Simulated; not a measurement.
# Simulated STM of Al(531), part 2 of 3

Aim: Tersoff-Hamann images and vacuum spectra of Al(531).

Plane-wave DFT, PBE, built-in PAW (the session's first sound run).

So far, work function, upper face (eV): step 2 (relaxing the slab) 4.14.

## 3. Band densities for the images

This step: plane-wave DFT, PBE, built-in PAW; Tersoff-Hamann images.

In the Tersoff-Hamann model the current follows the density of the states between the Fermi level and the bias, at the tip's place. That density is a faint tail, so the mesh is dense, empty bands are added and converged tightly, and narrow windows give the spectrum.

Contents of input.yaml:

```yaml
crystal:
  lattice:
    - [4.96021673, 0.0, 0.0]
    - [-0.82670279, 4.89083965, 0.0]
    - [0.0, 0.0, 23.8457494633]
  atoms:
    - { symbol: Al, position: [0.77142857, 0.62857143, 0.3564576577] }
    - { symbol: Al, position: [0.02857143, 0.17142857, 0.3851661262] }
    - { symbol: Al, position: [0.28571429, 0.71428571, 0.4138745946] }
    - { symbol: Al, position: [0.5446627536, 0.2467262578, 0.4400593661] }
    - { symbol: Al, position: [0.8005570327, 0.7816370731, 0.4717343198] }
    - { symbol: Al, position: [0.0643561098, 0.3149028135, 0.4993550701] }
    - { symbol: Al, position: [0.3198430823, 0.8523922156, 0.5257390913] }
    - { symbol: Al, position: [0.5927947574, 0.3909846335, 0.5571680361] }
    - { symbol: Al, position: [0.8268123748, 0.9210629022, 0.5893399993] }
    - { symbol: Al, position: [0.1144635994, 0.4636527375, 0.6127647028] }
    - { symbol: Al, position: [0.3430795821, -0.00220532, 0.6361330713] }
kpoints:
  mp_grid: { grid: [12, 12, 1] }
hamiltonian:
  xc: pbe
scf:
  occupations: { method: fermi_dirac, width: 0.05 }
  convergence: { dr2_threshold: 1.0e-09 }
  n_extra_bands: 23
efield:
  axis: 3
  dipole_correction: true
  ramp_position: 0.97
  ramp_width: 0.06
output:
  band_densities:
    - { e_range: [-0.05, 0] }
    - { e_range: [-0.4, 0] }
    - { e_range: [-1.2, 0] }
    - { e_range: [0, 0.05] }
    - { e_range: [0, 0.4] }
    - { e_range: [0, 1.2] }
    - { e_range: [-2.0, -1.8] }
    - { e_range: [-1.8, -1.6] }
    - { e_range: [-1.6, -1.4] }
    - { e_range: [-1.4, -1.2] }
    - { e_range: [-1.2, -1.0] }
    - { e_range: [-1.0, -0.8] }
    - { e_range: [-0.8, -0.6] }
    - { e_range: [-0.6, -0.4] }
    - { e_range: [-0.4, -0.2] }
    - { e_range: [-0.2, 0.0] }
    - { e_range: [0.0, 0.2] }
    - { e_range: [0.2, 0.4] }
    - { e_range: [0.4, 0.6] }
    - { e_range: [0.6, 0.8] }
    - { e_range: [0.8, 1.0] }
    - { e_range: [1.0, 1.2] }
    - { e_range: [1.2, 1.4] }
    - { e_range: [1.4, 1.6] }
    - { e_range: [1.6, 1.8] }
    - { e_range: [1.8, 2.0] }
  band_residual_tolerance: 0.0001
  dos: { projected: true, e_range: [-5, 4] }
  write_potential: true
  write_density: true
  volumetric_format: npy
```

On the command line:

```sh
$ dft run input.yaml --threads 2 --pin off --max-ram 3072MiB --backend cpu --events-out ev --progress --plain --runs-dir out
```

Numbers of over 12 decimals in the logs are rounded to 6 here.

Log:

```text
[...]
Crystal: 11 atoms, lattice volume = 578.489 Å³
Basis set: ecut = 420 eV, 11341 PW (Γ)
Bands: 40, of which v1, the nominal top of the filled ones, is band 17 counted from 1 (16 counted from 0)
Symmetry: 1 space group operations
[...]
k-points: 74 of 144 (time reversal used)
[...]
SCF iter   1: F=—  HF=-5909.524057 eV  |F-HF|=—  |Δ(HF+E_count)|=         —  Δρ=1.03e-3  dr2=1.29e-2  ethr=1.77e-3  p=-0.001 e·Å  D=-1.80e-4 V/Å  ΔV_dip=0.00 eV  dr2_dipole=5.19e-4  V_vac-E_F(+/−)=3.99/3.98 eV  ⟨swp⟩=8.6  Hψ=17275  notcnv=0  defer=619
[...]
SCF iter   8: F=-5909.524381 eV  HF=-5909.524381 eV  |F-HF|=2.25e-10  |Δ(HF+E_count)|=   5.50e-9  Δρ=1.22e-7  dr2=1.79e-10  ethr=3.03e-12  p=0.005 e·Å  D=1.45e-3 V/Å  ΔV_dip=-0.03 eV  dr2_dipole=4.97e-12  V_vac-E_F(+/−)=4.06/4.09 eV  ⟨swp⟩=27.1  Hψ=25545  notcnv=0
SCF 1 converged in 8 iterations: F = -5909.524381 eV  dr2 = 1.79e-10
[...]
WARN: The output density's exchange-correlation potential varies sharply where the density is thin. Do not read a vacuum level from v_tot or v_xc, or from such a field of the output density. On a cell that repeats whose density bears no net charge and no dipole along the vacuum's axis use v_es (v_loc + v_h of the components); under efield.dipole_correction with no amplitude use v_es + v_field, which holds any externa [...]
SCF converged after 8 iterations
Free energy (F): -5909.524381 eV
[...]
Internal energy: -5909.492540 eV  (E = F + TS)
E sigma→0 (E₀):  -5909.508461 eV
Entropy (-TS):   -0.031841 eV (-2.895 meV/atom)
Fermi energy:    -0.235047 eV
Dipole field:    D = 0.001447 V/Å  (p = 0.004626 e·Å, saw-weighted, corrected)
Work function:   Φ+ = 4.0594 eV   Φ− = 4.0939 eV
[...]
--- Band table (eV; the first three rows and the last of 74) ---
  k-point 0: bands = [... 13 lower, -1.3145, -1.0367, -0.9313, -0.7481, -0.6083, -0.5938, 0.6223, 0.8280, ... 19 higher]
  k-point 1: bands = [... 13 lower, -1.6643, -1.5081, -0.9612, -0.6543, -0.2560, -0.0441, 0.4471, 0.5850, ... 19 higher]
  k-point 2: bands = [... 13 lower, -1.5816, -1.3676, -0.9022, -0.5760, -0.4849, 0.0123, 0.7576, 0.9980, ... 19 higher]
  k-point 73: bands = [... 13 lower, -1.6486, -1.0883, -0.1747, 1.1577, 1.3299, 1.6553, 2.4084, 2.4365, ... 19 higher]
--- Band densities, each state counted as filled ---
  window                                       electrons  max residual (eV)  cut levels
  e_range: [-0.05, 0]                           0.194444             1.0e-5           0
  e_range: [-0.4, 0]                            1.430556             1.0e-5           0
  e_range: [-1.2, 0]                            5.277778             1.0e-5           0
  e_range: [0, 0.05]                            0.152778             9.5e-6           0
  e_range: [0, 0.4]                             2.388889             5.0e-5           0
  e_range: [0, 1.2]                             6.750000             5.0e-5           0
  e_range: [-2, -1.8]                           0.916667             6.0e-6           0
  e_range: [-1.8, -1.6]                         0.958333             6.1e-6           0
  e_range: [-1.6, -1.4]                         0.958333             6.4e-6           0
  e_range: [-1.4, -1.2]                         1.250000             6.1e-6           0
  e_range: [-1.2, -1]                           0.847222             6.1e-6           0
  e_range: [-1, -0.8]                           0.916667             5.9e-6           0
  e_range: [-0.8, -0.6]                         0.902778             6.3e-6           0
  e_range: [-0.6, -0.4]                         1.180556             6.3e-6           0
  e_range: [-0.4, -0.2]                         0.861111             6.4e-6           0
  e_range: [-0.2, 0]                            0.569444             1.0e-5           0
  e_range: [0, 0.2]                             1.125000             4.6e-5           0
  e_range: [0.2, 0.4]                           1.263889             5.0e-5           0
  e_range: [0.4, 0.6]                           1.083333             4.2e-5           0
  e_range: [0.6, 0.8]                           1.138889             2.8e-5           0
  e_range: [0.8, 1]                             0.986111             2.8e-5           0
  e_range: [1, 1.2]                             1.152778             3.4e-5           0
  e_range: [1.2, 1.4]                           1.388889             2.9e-5           0
  e_range: [1.4, 1.6]                           1.166667             3.5e-5           0
  e_range: [1.6, 1.8]                           0.944444             3.4e-5           0
  e_range: [1.8, 2]                             1.041667             3.4e-5           0
```

It took 1.7 min on 2 threads of Arm Neoverse V2, shared host; peak memory 2 GiB.

Reading the cycles: dr2 is the Hartree energy of the density residual (eV), the measure of convergence; HF is the Harris–Foulkes estimate of the energy, which meets the free energy F at convergence.

This step gave:

```
energy at zero smearing        : -5909.5085 eV
work function, upper face      : 4.059 eV
work function, lower face      : 4.094 eV
dipole along the normal        : 0.004626 e·Å
decay constant at -0.05 V      : 1.082 Å⁻¹
decay constant at -0.4 V       : 1.143 Å⁻¹
decay constant at -1.2 V       : 1.180 Å⁻¹
decay constant at +0.05 V      : 1.100 Å⁻¹
decay constant at +0.4 V       : 1.106 Å⁻¹
decay constant at +1.2 V       : 0.9976 Å⁻¹
step between the vacuum levels : -0.03450 eV
```

Tip height over the top atom over a1 and a2. Constant current at the density 7.465e-08 e/Å^3, sample bias +0.05 V.

Ten even steps from '_' (4.84 Å) to '@' (5.19 Å):
```
::::==++##%%@@@@@@@@@@%%##**==--::..
::--==++##%%@@@@@@@@@@%%##++==--::..
..::==++**##%%@@@@@@%%##**++--::....
..::--++**##%%%%%%%%##**++==--::....
..::--==++**########****==--::..____
__..::--==++********++++==--....____
__....::--==++++++++====--::..______
____..::----==========--::....______
______..::------====----::....______
______..::::------------::::..______
______..::::----======----::....____
______..::--======++====----::..____
____..::--====++++++++++==----::..__
__....::--++++****##****++==--::....
....::--==++**##%%%%####**++==--::..
..::--==++**##%%%%%%%%####++==--::..
..::--++**##%%@@@@@@@@%%##**==--::..
::::==++**%%@@@@@@@@@@%%##**==--::..
```
Columns: a1 from 0 to 0.944; rows upwards: a2 from 0 to 0.944.

Tip height over the top atom over a1 and a2. Constant current at the density 5.194e-04 e/Å^3, sample bias +1.2 V.

Ten even steps from '0' (2.41 Å) to '9' (3.39 Å):
```
577899999876543334
567889998765432234
567788887654322234
556777776543211224
456666655432101123
445555543210000123
444554432100000123
344444332100001123
344444432211111223
444444444332222233
444555555443322233
445566666654433333
455677777765543333
456778888876543333
567789999887654334
567899999987654334
567899999987654334
578899999887643334
```
Columns: a1 from 0 to 0.944; rows upwards: a2 from 0 to 0.944.

Tip height over the top atom over a1 and a2. Constant current at the density 9.643e-06 e/Å^3, sample bias +1.2 V.

Ten even steps from '0' (4.77 Å) to '9' (5.20 Å):
```
577899998876443344
567889888765432334
567788877654322234
456677766543211123
345666654432100122
344555543321000012
234444433210000011
233444433210000001
223344433221000011
233444444332110011
234455555443221112
345566666554322222
445677777665433223
456788888766543333
567889998876544334
567899999876544344
578899999876544345
678899999876543345
```
Columns: a1 from 0 to 0.944; rows upwards: a2 from 0 to 0.944.

Tip height over the top atom over a1 and a2. Constant current at the density 5.499e-05 e/Å^3, sample bias -0.4 V.

Ten even steps from '0' (2.58 Å) to '9' (3.37 Å):
```
456789999988765433
457889999987654333
457789999887654333
456788888776543333
456777877665432223
455666666543221223
345555554332111123
334444432210000122
333332211000000112
222221100000000112
221110000001111111
111111112222221111
111112334444332211
111234556655443221
223456677776544322
234567888887654322
345678999987764333
456789999988765433
```
Columns: a1 from 0 to 0.944; rows upwards: a2 from 0 to 0.944.

Density over a1 and a2. Constant height 5 Å over the top atom, sample bias +0.05 V.

Ten even steps from '0' (0.53 × 1e-7 e/Å³) to '9' (1.17 × 1e-7 e/Å³):
```
123467899987643211
123467899987543211
112457888876532110
112356777765432100
012345666654321100
011234555543221000
001123344433211000
000122333322110000
000112222222110000
000011222222110000
000011223322211000
000112233333221100
000122344444322100
001123455555432110
011234567766543210
012345678876543211
112356789987643211
112457899987653211
```
Columns: a1 from 0 to 0.944; rows upwards: a2 from 0 to 0.944.

Local density of states 4 A over the top atom against energy, zero at the Fermi level; values in e/(Å³ eV):

```csv
energy (eV),mean over the cell,over Al (atom 11)
-1.90,4.5e-6,1.0e-5
-1.70,6.3e-6,1.4e-5
-1.50,1.1e-5,2.1e-5
-1.30,3.0e-5,5.8e-5
-1.10,2.5e-5,5.0e-5
-0.90,1.1e-5,2.8e-5
-0.70,1.6e-5,2.6e-5
-0.50,1.6e-5,2.7e-5
-0.30,1.8e-5,3.2e-5
-0.10,1.0e-5,1.5e-5
-0.03,1.0e-5,1.0e-5
0.03,1.4e-5,2.2e-5
0.10,2.0e-5,3.8e-5
0.30,3.3e-5,5.2e-5
0.50,4.7e-5,9.0e-5
0.70,5.8e-5,1.3e-4
0.90,9.4e-5,1.7e-4
1.10,1.1e-4,2.0e-4
1.30,1.9e-4,3.4e-4
1.50,1.4e-4,2.3e-4
1.70,9.3e-5,1.5e-4
1.90,1.2e-4,1.9e-4
```

States from -0.05 to 0 eV. The planar mean of the window's density by height over the top atom:

```csv
height over the top atom (Å),planar mean of the window's density (e/Å³)
1.50,9.6e-5
1.75,5.8e-5
2.00,3.5e-5
2.25,2.1e-5
2.50,1.2e-5
2.75,7.3e-6
3.00,4.3e-6
3.25,2.5e-6
3.50,1.5e-6
3.75,8.6e-7
4.00,5.0e-7
4.25,2.9e-7
4.50,1.7e-7
4.75,9.8e-8
5.00,5.7e-8
5.25,3.3e-8
5.50,1.9e-8
5.75,1.1e-8
6.00,6.3e-9
6.25,3.6e-9
6.50,2.1e-9
6.75,1.2e-9
7.00,7.2e-10
```

Projected DOS per atom over height of the atomic layer and energy from the Fermi level. Layers: Al Al Al Al Al Al Al Al Al Al Al from below.

Values in states/eV, 22 rows by 11 columns, each cell a mean:
```
0.665 0.542 0.471 0.435 0.506 0.458 0.524 0.424 0.480 0.552 0.604
0.698 0.585 0.438 0.432 0.476 0.504 0.486 0.436 0.469 0.569 0.646
0.749 0.570 0.464 0.517 0.522 0.503 0.506 0.517 0.497 0.578 0.641
0.613 0.535 0.407 0.469 0.418 0.454 0.427 0.461 0.417 0.558 0.530
0.548 0.494 0.427 0.464 0.414 0.405 0.410 0.464 0.438 0.500 0.495
0.511 0.463 0.388 0.422 0.410 0.346 0.401 0.430 0.395 0.472 0.467
0.775 0.574 0.544 0.440 0.459 0.433 0.465 0.441 0.546 0.570 0.749
0.685 0.531 0.446 0.384 0.348 0.476 0.345 0.383 0.451 0.514 0.653
0.674 0.548 0.415 0.379 0.381 0.459 0.375 0.375 0.448 0.535 0.631
0.521 0.496 0.438 0.409 0.366 0.424 0.358 0.403 0.449 0.493 0.482
0.501 0.392 0.357 0.317 0.351 0.363 0.364 0.315 0.379 0.384 0.450
0.597 0.474 0.381 0.403 0.360 0.358 0.361 0.415 0.387 0.471 0.568
0.761 0.395 0.296 0.343 0.363 0.335 0.365 0.355 0.305 0.404 0.698
0.628 0.496 0.413 0.412 0.435 0.342 0.436 0.417 0.408 0.496 0.583
0.490 0.477 0.417 0.354 0.350 0.316 0.339 0.356 0.420 0.456 0.489
0.366 0.438 0.364 0.380 0.336 0.374 0.339 0.374 0.368 0.416 0.372
0.444 0.492 0.460 0.417 0.390 0.437 0.380 0.412 0.468 0.492 0.450
0.349 0.388 0.360 0.319 0.297 0.301 0.288 0.326 0.372 0.380 0.351
0.343 0.369 0.380 0.365 0.355 0.368 0.358 0.370 0.377 0.375 0.345
0.372 0.351 0.345 0.329 0.262 0.307 0.259 0.327 0.350 0.353 0.369
0.264 0.309 0.327 0.339 0.274 0.314 0.272 0.339 0.329 0.301 0.277
0.247 0.312 0.322 0.362 0.288 0.320 0.280 0.358 0.324 0.304 0.259
```
Columns: height of the atomic layer (Å) from 8.5 to 15.2 (not evenly spaced); rows upwards: energy from the Fermi level (eV) from -4.97 to 3.92.

Band density in the cb plane at fractional x = 0.320, with atoms of Al within 0.2 Å of it.

Values in units of 1e-3 Å⁻³, 7 rows by 16 columns, each cell a mean:
```
0.0 0.0 0.0 0.1 0.2 0.7 1.5 1.0 0.5 1.4 1.1 0.5 0.4 0.0 0.0 0.0
0.0 0.0 0.0 0.1 0.4 0.5 1.1 1.2 0.7 1.3 0.9 0.7 0.2 0.0 0.0 0.0
0.0 0.0 0.0 0.1 0.7 1.1 1.3 1.3 1.2 1.1 0.8 0.6 0.2 0.0 0.0 0.0
0.0 0.0 0.0 0.2 0.6 1.1 1.5 1.5 1.0 1.1 1.5 0.8 0.1 0.0 0.0 0.0
0.0 0.0 0.0 0.2 0.6 0.7 1.1 1.7 1.2 1.1 1.4 0.6 0.1 0.0 0.0 0.0
0.0 0.0 0.0 0.2 0.7 1.0 0.9 1.1 1.2 0.8 0.8 0.5 0.1 0.0 0.0 0.0
0.0 0.0 0.0 0.1 0.5 0.9 1.0 0.8 1.2 1.0 0.7 0.3 0.3 0.0 0.0 0.0
```
Columns run along c (16.0 Å, from fractional 0.17 to 0.85 of the cell), rows up along b (5.0 Å). Atoms in or near the plane, at fractional coordinates: Al at (0.41, 0.71), Al at (0.53, 0.85), Al at (0.64, 0.00).

Band density in the cb plane at fractional x = 0.320, with atoms of Al within 0.2 Å of it.

Ten steps, logarithmic in the rise over the least value, from '0' (0.00 × 1e-2 Å⁻³) to '9' (1.22 × 1e-2 Å⁻³), each cell a mean:
```
00000012334567889888998779999767998753210000
00000112345567888888987669998889998653210000
00000112345678877789997679988899987643110000
00000123456789876799999889988899887542100000
00000123456789988899988888888898876432100000
00000123456788999999888888889998765421000000
00000123456678899999888888899988764321000000
00000112345677889999999888899887654311000000
00000112345677889999999998888887654321000000
00000012345677899998999998888887765421000000
00000012345677899888899988788888876532100000
00000012345667888888899988888877887643100000
00000012234567888888899999999766898653210000
```
Columns run along c (16.0 Å, from fractional 0.17 to 0.85 of the cell), rows up along b (5.0 Å). Atoms in or near the plane, at fractional coordinates: Al at (0.41, 0.71), Al at (0.53, 0.85), Al at (0.64, 0.00).

Band density in the cb plane at fractional x = 0.320, with atoms of Al within 0.2 Å of it.

Values in units of 1e-2 Å⁻³, 7 rows by 16 columns, each cell a mean:
```
0.0 0.0 0.0 0.2 1.0 2.7 2.5 2.9 1.2 3.9 2.7 3.0 3.2 0.4 0.0 0.0
0.0 0.0 0.1 0.3 1.6 2.0 1.9 3.1 1.5 3.0 2.5 4.0 1.9 0.3 0.0 0.0
0.0 0.0 0.1 0.4 1.8 2.6 2.3 2.3 2.3 2.6 2.5 2.6 0.9 0.1 0.0 0.0
0.0 0.0 0.1 0.4 1.1 2.4 2.7 2.1 2.2 2.8 2.9 2.0 0.6 0.1 0.0 0.0
0.0 0.0 0.1 0.3 1.0 2.2 2.7 2.9 2.6 2.4 2.6 1.9 0.6 0.1 0.0 0.0
0.0 0.0 0.0 0.3 1.2 2.9 2.8 2.8 2.5 2.1 2.6 2.9 1.4 0.2 0.0 0.0
0.0 0.0 0.0 0.2 1.0 2.6 2.3 2.5 2.8 3.4 2.6 2.1 2.8 0.4 0.0 0.0
```
Columns run along c (16.0 Å, from fractional 0.17 to 0.85 of the cell), rows up along b (5.0 Å). Atoms in or near the plane, at fractional coordinates: Al at (0.41, 0.71), Al at (0.53, 0.85), Al at (0.64, 0.00).

By hand: a state at energy E under a flat barrier decays with κ = 0.512 √(barrier in eV) Å⁻¹. For the window at +0.05 V the mean barrier is 4.06 − (+0.03) = 4.03 eV, so κ = 1.03 Å⁻¹ for states at the zone centre; the fit gives 1.10 Å⁻¹. It is larger, as for states with momentum along the surface, which decay faster.

Over the biases and setpoints the corrugation runs from 0.24 to 0.98 Å.

## 4. A changed input

A run with a changed input: it repeats the earlier run that gave the images with kpoints.mp_grid.grid from [12, 12, 1] to [3, 3, 1]; its output block differs too.

input.yaml, the sections that differ from step 3:

```yaml
kpoints:
  mp_grid: { grid: [3, 3, 1] }
output:
  band_densities: [{ e_range: [-0.4, 0] }, { e_range: [0, 0.4] }]
  write_potential: true
  write_density: true
  volumetric_format: npy
# crystal, hamiltonian, scf, efield: as in step 3
```

Log:

```text
[...]
Crystal: 11 atoms, lattice volume = 578.489 Å³
Basis set: ecut = 420 eV, 11341 PW (Γ)
Bands: 40, of which v1, the nominal top of the filled ones, is band 17 counted from 1 (16 counted from 0)
Symmetry: 1 space group operations
[...]
k-points: 5 of 9 (time reversal used)
[...]
SCF iter   1: F=—  HF=-5909.235909 eV  |F-HF|=—  |Δ(HF+E_count)|=         —  Δρ=1.80e-3  dr2=7.95e-2  ethr=1.77e-3  p=-0.001 e·Å  D=-1.80e-4 V/Å  ΔV_dip=0.00 eV  dr2_dipole=4.46e-3  V_vac-E_F(+/−)=4.11/4.10 eV  ⟨swp⟩=8.6  Hψ=1181  notcnv=0  defer=39
[...]
SCF iter   8: F=-5909.225283 eV  HF=-5909.225283 eV  |F-HF|=2.18e-9  |Δ(HF+E_count)|=   2.40e-8  Δρ=3.03e-7  dr2=9.08e-10  ethr=3.03e-12  p=0.005 e·Å  D=1.69e-3 V/Å  ΔV_dip=-0.04 eV  dr2_dipole=3.29e-11  V_vac-E_F(+/−)=4.26/4.30 eV  ⟨swp⟩=19.8  Hψ=1497  notcnv=0
SCF 1 converged in 8 iterations: F = -5909.225283 eV  dr2 = 9.08e-10
[...]
SCF converged after 8 iterations
Free energy (F): -5909.225283 eV
[...]
Internal energy: -5909.184563 eV  (E = F + TS)
E sigma→0 (E₀):  -5909.204923 eV
Entropy (-TS):   -0.040720 eV (-3.702 meV/atom)
Fermi energy:    -0.407064 eV
Dipole field:    D = 0.001689 V/Å  (p = 0.005401 e·Å, saw-weighted, corrected)
Work function:   Φ+ = 4.2564 eV   Φ− = 4.2967 eV
[...]
--- Band table (eV; the first three rows and the last of 5) ---
  k-point 0: bands = [... 13 lower, -1.3605, -1.0930, -0.9667, -0.7942, -0.6660, -0.6362, 0.5808, 0.7636, ... 19 higher]
  k-point 1: bands = [... 13 lower, -1.6275, -1.0654, -0.7813, -0.6285, -0.3256, 0.1853, 0.4388, 0.5562, ... 19 higher]
  k-point 2: bands = [... 13 lower, -1.8056, -1.2365, -0.8043, -0.5305, -0.1869, 0.1947, 0.6744, 0.8373, ... 19 higher]
  k-point 4: bands = [... 13 lower, -1.1913, -0.7821, -0.5344, -0.1989, 0.1711, 0.6291, 1.0866, 1.2306, ... 19 higher]
--- Band densities, each state counted as filled ---
  window                                       electrons  max residual (eV)  cut levels
  e_range: [-0.4, 0]                            3.777778             7.4e-6           0
  e_range: [0, 0.4]                             1.333333             2.4e-5           0
```

It took 6.4 s on 2 threads; peak memory 0.62 GiB.

```csv
quantity,this run,earlier run,difference
"work function, upper face (eV)",4.256,4.059,0.20
"work function, lower face (eV)",4.297,4.094,0.20
dipole along the normal (e·Å),0.005401,0.004626,7.7e-4
decay constant at -0.4 V (Å⁻¹),1.130,1.143,-0.013
"corrugation at -0.4 V, setpoint from 3 Å (Å)",0.5760,0.7955,-0.22
decay constant at +0.4 V (Å⁻¹),1.149,1.106,0.043
"corrugation at +0.4 V, setpoint from 3 Å (Å)",0.9545,0.7485,0.21
```

What moves beyond 0.01 in its unit (for the dipole 0.5 % and 5e-5 e·Å, for corrugations under 0.1 Å a tenth of their size): corrugation at -0.4 V, setpoint from 3 Å (-0.219 Å), corrugation at +0.4 V, setpoint from 3 Å (+0.206 Å), work function, lower face (+0.203 eV), work function, upper face (+0.197 eV) and dipole along the normal (+0.000775 e·Å), among others.

The change shows in the results, which are not taken further.

[end of part 2 of 3]

[Logs are printed without paths, hosts, clocks, repeated set-up lines and the standing remarks that a program may print on its own settings, such as how far it seeks lower states.]

[Hosts, paths, dates, database ids (printed as entryN), source tags and the programs' standing remarks are cut or masked in the printed files.]
